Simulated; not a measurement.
## Grüneisen parameters and expansion of CsPt (hypothetical, P-6m2)

Wanted: mode Grüneisen parameters of CsPt (hypothetical) and a free-energy fit over volumes. The crystal structure is hypothetical: it was made by swapping elements on a known structure type.

Calculated with an electronic-structure code; DFT PBE, scalar-relativistic, plane waves, PAW.

### Step 1. Set-up

Symmetry: P-6m2, No. 187, hexagonal system. Conventional cell: a = 3.865 Å, b = 3.865 Å, c = 5.988 Å, α = 90.00°, β = 90.00°, γ = 120.00°. Nearest to Cs lie 6 Pt at 3.73 Å and 6 Cs at 3.87 Å. Nearest to Pt lie 6 Cs at 3.73 Å. Farther neighbours are not listed.

Coordinates:

```cif
data_structure
_symmetry_space_group_name_H-M 'P 1'
_symmetry_Int_Tables_number 1
_cell_length_a 3.8654
_cell_length_b 3.8654
_cell_length_c 5.9880
_cell_angle_alpha 90.000
_cell_angle_beta 90.000
_cell_angle_gamma 120.000
_cell_volume 77.48
loop_
_atom_site_label
_atom_site_type_symbol
_atom_site_fract_x
_atom_site_fract_y
_atom_site_fract_z
_atom_site_occupancy
Cs1 Cs 0.00000 0.00000 0.50000 1
Pt2 Pt 0.66667 0.33333 0.00000 1
```

### Step 2. A first coarse run

Before spending time, one coarse run tells the gap and the pressure of the starting cell.

Input file input.yaml:

```yaml
crystal:
  lattice:
    - [3.86544, 0.0, 0.0]
    - [-1.93272, 3.34757, 0.0]
    - [0.0, 0.0, 5.98803]
  atoms:
    - { symbol: Cs, position: [0.0, 0.0, 0.5] }
    - { symbol: Pt, position: [0.6666666667, 0.3333333333, 0.0] }
kpoints:
  mp_grid: { grid: [6, 6, 4] }
hamiltonian:
  xc: pbe
scf:
  occupations: { method: gaussian, width: 0.1 }
output:
  forces: true
  stress: true
  eigenvalues: true
```

The run is started by

```
$ dft run input.yaml --threads 4 --pin off --max-ram 8192MiB --backend cpu --events-out ev --progress --plain --runs-dir out
```

Numbers of over 12 decimals in the logs are rounded to 6 here.

Log:

```text
Engine: dft, aarch64-unknown-linux-gnu
Pseudopotentials: kind: paw
Pseudopotential: Cs, paw, valence charge 9, recommended cutoff 420 eV (normal), Cs.paw
Pseudopotential: Pt, paw, valence charge 18, recommended cutoff 420 eV (normal), Pt.paw
Functional definition: PBE
  parameter kappa = 0.804
  parameter beta = 0.066725
  exchange = pbe_x(kappa = kappa, mu = beta*pi^2/3)
  correlation = pbe_c(beta = beta)
Crystal: 2 atoms, lattice volume = 77.484 Å³
Basis set: ecut = 420 eV, 1497 PW (Γ), exchange–correlation on 54×54×90 points (8 copies of the dense FFT grid, shifted against one another)
Bands: 18, of which v1, the nominal top of the filled ones, is band 14 counted from 1 (13 counted from 0)
Symmetry: 12 space group operations
Space group: P-6m2 (ITA 187), of the structure as read, at distance tolerance 4.3e-5 Å
k-points: 21 of 144 (time reversal used)
Non-local potential: Cs, projectors of the file, l = 0: 3, l = 1: 2, l = 2: 2, l = 3: 2
Non-local potential: Pt, projectors of the file, l = 0: 3, l = 1: 2, l = 2: 2, l = 3: 1
PAW form: soft (Blöchl's): semilocal exchange-correlation on the pseudo side does not see the compensation charge
PAW one-centre angular grid: Cs, 194 points (default); XC on 64 Gauss nodes
PAW one-centre angular grid: Pt, 590 points (default); XC on 64 Gauss nodes
Initial density: superposition of atomic densities (neutral atoms: chi_scale 0, normalization atom), corrected by the library's trained network
Initial wavefunctions: pseudopotential atomic-orbital guess
Functional: x = pbe(κ = 0.804, μ = 0.219515), c = pbe(β = 0.066725)
SCF iter   1: F=—  HF=-18192.104562 eV  |F-HF|=—  |Δ(HF+E_count)|=         —  Δρ=2.14e-3  dr2=6.15e-3  ethr=1.77e-3  ⟨swp⟩=6.1  Hψ=2008  notcnv=0
preconditioner: auto → Resta (q_TF=auto, 2.289 Å⁻¹)  ε∞=6.7  [insulator: Δε(μ)=0.598 eV  Ē_g=7.259 eV  σ=0.100 eV  W_gap=0.68  n_scr=22 (ndim 8)  ℏωp=17.4 eV  f_vac=0.002  D(μ)=0.93/eV (n_scr^D=2)  ε∞_Penn≈6.7]
SCF iter   2: F=—  HF=-18192.104936 eV  |F-HF|=—  |Δ(HF+E_count)|=   3.74e-4  Δρ=1.01e-3  dr2=1.12e-3  ethr=2.28e-5  ⟨swp⟩=1.3  Hψ=559  notcnv=0
SCF iter   3: F=—  HF=-18192.105136 eV  |F-HF|=—  |Δ(HF+E_count)|=   2.00e-4  Δρ=3.52e-4  dr2=3.09e-4  ethr=4.16e-6  ⟨swp⟩=1.8  Hψ=469  notcnv=0
SCF iter   4: F=—  HF=-18192.105133 eV  |F-HF|=—  |Δ(HF+E_count)|=   2.26e-6  Δρ=1.23e-4  dr2=4.54e-5  ethr=1.14e-6  ⟨swp⟩=2.0  Hψ=433  notcnv=0
SCF iter   5: F=—  HF=-18192.105125 eV  |F-HF|=—  |Δ(HF+E_count)|=   8.64e-6  Δρ=2.64e-5  dr2=1.29e-6  ethr=1.68e-7  ⟨swp⟩=2.1  Hψ=484  notcnv=0
SCF iter   6: F=-18192.105125 eV  HF=-18192.105125 eV  |F-HF|=5.94e-9  |Δ(HF+E_count)|=   2.24e-7  Δρ=7.61e-6  dr2=8.95e-8  ethr=3.70e-10  ⟨swp⟩=5.2  Hψ=1960  notcnv=0
SCF 1 converged in 6 iterations: F = -18192.105125 eV  dr2 = 8.95e-8
  greatest PAW one-centre occupation: 1.000 electrons in one spin orbital (limit 2), on the Pt atom at site 1 (counted from 0), in its partial waves of l = 0
SCF converged after 6 iterations
Free energy (F): -18192.105125 eV
Harris-Foulkes:  -18192.105125 eV  (|F-HF|=5.94e-9)
Internal energy: -18192.100514 eV  (E = F + TS)
E sigma→0 (E₀):  -18192.102820 eV
Entropy (-TS):   -0.004611 eV (-2.306 meV/atom)
Fermi energy:    7.155445 eV
--- Per-component energies (eV) ---
  E_band       = -408.385505
  E_kinetic    = 779.837544
  E_local      = -3128.072576  (includes V_loc(G=0)·N_el)
  E_nonlocal   = 233.138416
  E_hartree    = 1221.655888
  E_xc         = -433.265844
  E_vxc        = -425.212836  (∫ρ·V_xc dr)
  E_paw        = -14522.011026  (= ΣΔE_a)
  E_vpaw       = -311.392799  (= ΣTr[D̂ρ^β])
  E_aug_tail   = 0.000194  (compensation charges beyond the density's cutoff)
  E_ewald      = -2343.383110
  E_smearing   = -0.004611  (= −TS)
  E_closure    = 0.000000  (closes the sum)
  Σ components = -18192.105125   (vs F -18192.105125, Δ=0.00e0)
--- Forces (eV/Å), atoms counted from 1 ---
  atom   1  Cs    -0.00000000    -0.00000000     0.00000000
  atom   2  Pt    -0.00000000    -0.00000000     0.00000000
  max |Σ_I F_I| component: 5.55e-17 eV/Å
--- Stress (GPa, compression-positive) ---
       -3.189570       0.000000      -0.000000
       -0.000000      -3.189570       0.000000
       -0.000000       0.000000      -5.867745
  P = ⅓ Tr σ = -4.0823 GPa (-40.823 kbar)
--- Band table (eV; the first three rows and the last of 21) ---
  k-point 0: bands = [... 10 lower, 6.4617, 6.4617, 6.7637, 6.7637, 9.4404, 11.0731, 11.9509, 11.9509]
  k-point 1: bands = [... 10 lower, 6.4497, 6.4497, 6.7664, 6.7664, 8.7538, 10.8519, 12.0562, 12.0562]
  k-point 2: bands = [... 10 lower, 6.4393, 6.5506, 6.7672, 6.7672, 7.7832, 10.7010, 12.1791, 12.1791]
  k-point 20: bands = [... 10 lower, 6.4400, 6.4497, 6.5725, 7.9111, 9.6686, 11.0124, 11.8106, 11.9865]
```

Run time: 0.7 s. Hardware: 4 threads of Arm Neoverse V2, shared host; peak memory 0.36 GiB; 2.3 s of CPU time.

Reading the cycles: dr2 is the Hartree energy of the density residual (eV), the measure of convergence; HF is the Harris–Foulkes estimate of the energy, which meets the free energy F at convergence.

This step gave:

- pressure: -4.082 GPa
- volume per atom: 38.74 Å³
- gap on the k-mesh: 0 eV

The start is under -4.1 GPa at this level and looks like a metal on this mesh.

### Step 3. Relaxation

The vibrations must be taken about the equilibrium of this functional, not about the starting cell, so the structure is relaxed.

Changes to input.yaml since step 2:

```diff
@@ -9,3 +9,3 @@
 kpoints:
-  mp_grid: { grid: [6, 6, 4] }
+  mp_grid: { grid: [12, 12, 8] }
 hamiltonian:
@@ -18 +18,6 @@
   eigenvalues: true
+relax:
+  adjacent_minimum: "off"
+  f_tol: 0.005
+  max_steps: 80
+  cell: { stress_tol: 0.05 }
```

Log:

```text
[...]
Crystal: 2 atoms, lattice volume = 77.484 Å³
Basis set: ecut = 420 eV, 1497 PW (Γ), exchange–correlation on 54×54×90 points (8 copies of the dense FFT grid, shifted against one another)
Bands: 18, of which v1, the nominal top of the filled ones, is band 14 counted from 1 (13 counted from 0)
Symmetry: 12 space group operations
[...]
k-points: 95 of 1152 (time reversal used)
[...]
SCF iter   1: F=—  HF=-18192.076139 eV  |F-HF|=—  |Δ(HF+E_count)|=         —  Δρ=2.94e-3  dr2=9.81e-3  ethr=1.77e-3  ⟨swp⟩=6.1  Hψ=9107  notcnv=0
[...]
SCF iter   7: F=-18192.076124 eV  HF=-18192.076124 eV  |F-HF|=2.02e-8  |Δ(HF+E_count)|=   3.42e-7  Δρ=9.27e-6  dr2=9.60e-8  ethr=3.70e-10  ⟨swp⟩=4.7  Hψ=7970  notcnv=0
SCF 1 converged in 7 iterations: F = -18192.076124 eV  dr2 = 9.60e-8
[...]
relax step   1: F+E_penalty+E_count = -18192.07612417 eV  Δ(F+E_penalty+E_count) = +0.000e0 eV  max|allowed force component| = 1.156e-17 eV/Å  Δτ_max = 0.0000 Å  P = -3.951 GPa  Ω = 77.484 Å³  (7 SCF iters, dr2 threshold 1.00e-7 eV, accepted)
Crystal: 2 atoms, lattice volume = 70.906 Å³
Basis set: ecut = 420 eV, 1399 PW (Γ), exchange–correlation on 54×54×90 points (8 copies of the dense FFT grid, shifted against one another)
[...]
iter 1 solved again at ethr=5.16e-4 eV; its pass at ethr=3.10e-3 eV (dr2=1.39e-1 eV) is discarded
[...]
SCF iter   7: F=-18192.240334 eV  HF=-18192.240334 eV  |F-HF|=7.41e-8  |Δ(HF+E_count)|=   1.37e-6  Δρ=1.22e-5  dr2=1.23e-7  ethr=7.41e-10  ⟨swp⟩=6.6  Hψ=8538  notcnv=0
SCF 2 converged in 7 iterations: F = -18192.240334 eV  dr2 = 1.23e-7
relax step   2: F+E_penalty+E_count = -18192.24033409 eV  Δ(F+E_penalty+E_count) = -1.642e-1 eV  max|allowed force component| = 1.966e-17 eV/Å  Δτ_max = 0.0000 Å  P = -3.081 GPa  Ω = 70.906 Å³  energy of the carried Pulay correction = +4.729e-4 eV  (7 SCF iters, dr2 threshold 2.00e-7 eV, accepted)
Crystal: 2 atoms, lattice volume = 61.100 Å³
Basis set: ecut = 420 eV, 1147 PW (Γ), exchange–correlation on 54×54×90 points (8 copies of the dense FFT grid, shifted against one another)
[...]
SCF iter   8: F=-18192.368351 eV  HF=-18192.368351 eV  |F-HF|=2.71e-9  |Δ(HF+E_count)|=   1.88e-7  Δρ=5.68e-6  dr2=2.57e-8  ethr=7.41e-10  ⟨swp⟩=5.5  Hψ=7871  notcnv=0
SCF 3 converged in 8 iterations: F = -18192.368351 eV  dr2 = 2.57e-8
relax step   3: F+E_penalty+E_count = -18192.36835057 eV  Δ(F+E_penalty+E_count) = -1.280e-1 eV  max|allowed force component| = 3.585e-17 eV/Å  Δτ_max = 0.0000 Å  P = -0.658 GPa  Ω = 61.100 Å³  energy of the carried Pulay correction = +1.290e-3 eV  (8 SCF iters, dr2 threshold 2.00e-7 eV, accepted)
[...]
relax step   4: F+E_penalty+E_count = -18192.40454816 eV  Δ(F+E_penalty+E_count) = -3.620e-2 eV  max|allowed force component| = 2.776e-17 eV/Å  Δτ_max = 0.0000 Å  P = +1.043 GPa  Ω = 55.970 Å³  energy of the carried Pulay correction = +1.794e-3 eV  (7 SCF iters, dr2 threshold 2.00e-7 eV, accepted)
[...]
relax step   5: F+E_penalty+E_count = -18192.41186617 eV  Δ(F+E_penalty+E_count) = -7.318e-3 eV  max|allowed force component| = 5.320e-17 eV/Å  Δτ_max = 0.0000 Å  P = -0.124 GPa  Ω = 57.071 Å³  energy of the carried Pulay correction = +1.705e-3 eV  (7 SCF iters, dr2 threshold 2.00e-7 eV, accepted)
[...]
relax step   6: F+E_penalty+E_count = -18192.41283313 eV  Δ(F+E_penalty+E_count) = -9.670e-4 eV  max|allowed force component| = 5.840e-17 eV/Å  Δτ_max = 0.0000 Å  P = -0.090 GPa  Ω = 57.326 Å³  energy of the carried Pulay correction = +1.674e-3 eV  (6 SCF iters, dr2 threshold 2.00e-7 eV, accepted)
[...]
relax step   7: F+E_penalty+E_count = -18192.41292094 eV  Δ(F+E_penalty+E_count) = -8.781e-5 eV  max|allowed force component| = 3.180e-17 eV/Å  Δτ_max = 0.0000 Å  P = -0.006 GPa  Ω = 57.137 Å³  energy of the carried Pulay correction = +1.693e-3 eV  (6 SCF iters, dr2 threshold 2.96e-8 eV, accepted)
Basis set: ecut = 420 eV, 1099 PW (Γ), exchange–correlation on 48×48×80 points (8 copies of the dense FFT grid, shifted against one another)
[...]
SCF iter   7: F=-18192.410986 eV  HF=-18192.410986 eV  |F-HF|=3.64e-12  |Δ(HF+E_count)|=  7.28e-12  Δρ=3.65e-8  dr2=8.69e-13  ethr=1.00e-12  ⟨swp⟩=5.0  Hψ=6411  notcnv=0
SCF 8 converged in 7 iterations: F = -18192.410986 eV  dr2 = 8.69e-13
relax step   8: F+E_penalty+E_count = -18192.41098582 eV  Δ(F+E_penalty+E_count) = +1.935e-3 eV  max|allowed force component| = 4.221e-17 eV/Å  Δτ_max = 0.0000 Å  P = -0.014 GPa  Ω = 57.137 Å³  stress off target by 1.75e-2 GPa  SCF on the basis re-selected at this cell (its energy is not comparable with the rows above)  (7 SCF iters)
basis re-selected at this cell: Δ(F+E_penalty+E_count) = +1.935e-3 eV, ΔP = -0.008 GPa vs the last step (what re-selecting the basis moved, of the pressure what is left beyond the Pulay correction that the steps carried, after the strain that the cell walked since its last selection, with what the two solves' SCF thresholds leave and, on support functions, any second-order correction that the steps lacked; it is no measure of the basis error at this ecutwfc). The dense FFT grid was sized anew with the basis: this SCF ran on 24×24×40 points, the steps before it on 27×27×45, so part of this shift can come from that change (see relax.cell in the input reference). [rest of the remark cut]
SCF converged after 7 iterations
Free energy (F): -18192.410986 eV
[...]
Internal energy: -18192.402997 eV  (E = F + TS)
E sigma→0 (E₀):  -18192.406992 eV
Entropy (-TS):   -0.007988 eV (-3.994 meV/atom)
Fermi energy:    11.361299 eV
[...]
--- Stress (GPa, compression-positive) ---
       -0.017486       0.000000       0.000000
        0.000000      -0.017486       0.000000
        0.000000       0.000000      -0.006702
  P = ⅓ Tr σ = -0.0139 GPa (-0.139 kbar)
--- Band table (eV; the first three rows and the last of 95) ---
  k-point 0: bands = [... 10 lower, 9.9232, 9.9232, 10.4732, 10.4732, 13.8747, 16.0606, 16.3428, 16.3428]
  k-point 1: bands = [... 10 lower, 9.9167, 9.9167, 10.4763, 10.4763, 13.8089, 15.6740, 16.3788, 16.3788]
  k-point 2: bands = [... 10 lower, 9.9019, 9.9019, 10.4825, 10.4825, 13.5384, 14.8715, 16.4724, 16.4724]
  k-point 94: bands = [... 10 lower, 9.7427, 9.8682, 10.0899, 12.3620, 13.5214, 16.3333, 16.9181, 17.1047]
--- Relaxed structure (7 steps of the walk, 7 accepted, 1 SCFs on fresh bases) ---
  F+E_penalty+E_count = -18192.41098582 eV   max|allowed force component| = 4.221e-17 eV/Å   (the final SCF, on the basis selected at the relaxed cell)
  cell:  # Å, volume = 57.1372 Å³
    - [3.438928, -4.735244180561814e-17, 0]
    - [-1.719464, 2.978199, 0]
    - [0, 0, 5.578823]
  atoms:
    - { symbol: Cs, position: [-2.7755575615628914e-17, 0, 0.5] }
    - { symbol: Pt, position: [0.666667, 0.333333, 0.0] }
```

Wall time 24 s (4 threads); peak memory 0.51 GiB.

Relaxation path:

```tsv
step	energy less that of the first step (eV)	largest force component (eV/Å)	pressure (GPa)	volume (Å³)
1	0.0000	0.0000	-3.95	77.48
2	-0.1642	0.0000	-3.08	70.91
3	-0.2922	0.0000	-0.66	61.10
4	-0.3284	0.0000	1.04	55.97
5	-0.3357	0.0000	-0.12	57.07
6	-0.3367	0.0000	-0.09	57.33
7	-0.3368	0.0000	-0.01	57.14
8*	-0.3349	0.0000	-0.01	57.14
```

Relaxation steps marked * repeat the geometry before them on a plane-wave basis chosen anew for their cell, so energy and pressure can jump there.

Forces are held to the 12 operations that the run works with; a distortion that breaks them can't arise in this run.

```tsv
conventional cell, symmetrised	before	after	change
a (Å)	3.865	3.439	-11.0 %
b (Å)	3.865	3.439	-11.0 %
c (Å)	5.988	5.579	-6.8 %
volume (Å³/atom)	38.74	28.57	-26.3 %
```

Final coordinates:

```
Cs Pt
1.0
     3.43893    0.00000    0.00000
    -1.71946    2.97820    0.00000
     0.00000    0.00000    5.57882
Cs Pt
1 1
Direct
  0.00000 0.00000 0.50000
  0.66667 0.33333 0.00000
```

This step gave:

- pressure: -0.01389 GPa
- volume per atom: 28.57 Å³

The relaxation ends with a pressure of -0.01 GPa.

[end of part 1 of 4]

[Logs are printed without paths, hosts, clocks, repeated set-up lines and the standing remarks that a program may print on its own settings, such as how far it seeks lower states.]

[Hosts, paths, dates, database ids (printed as entryN), source tags and the programs' standing remarks are cut or masked in the printed files.]

[A step with changed settings may run another functional than the one named; its input shows which.]


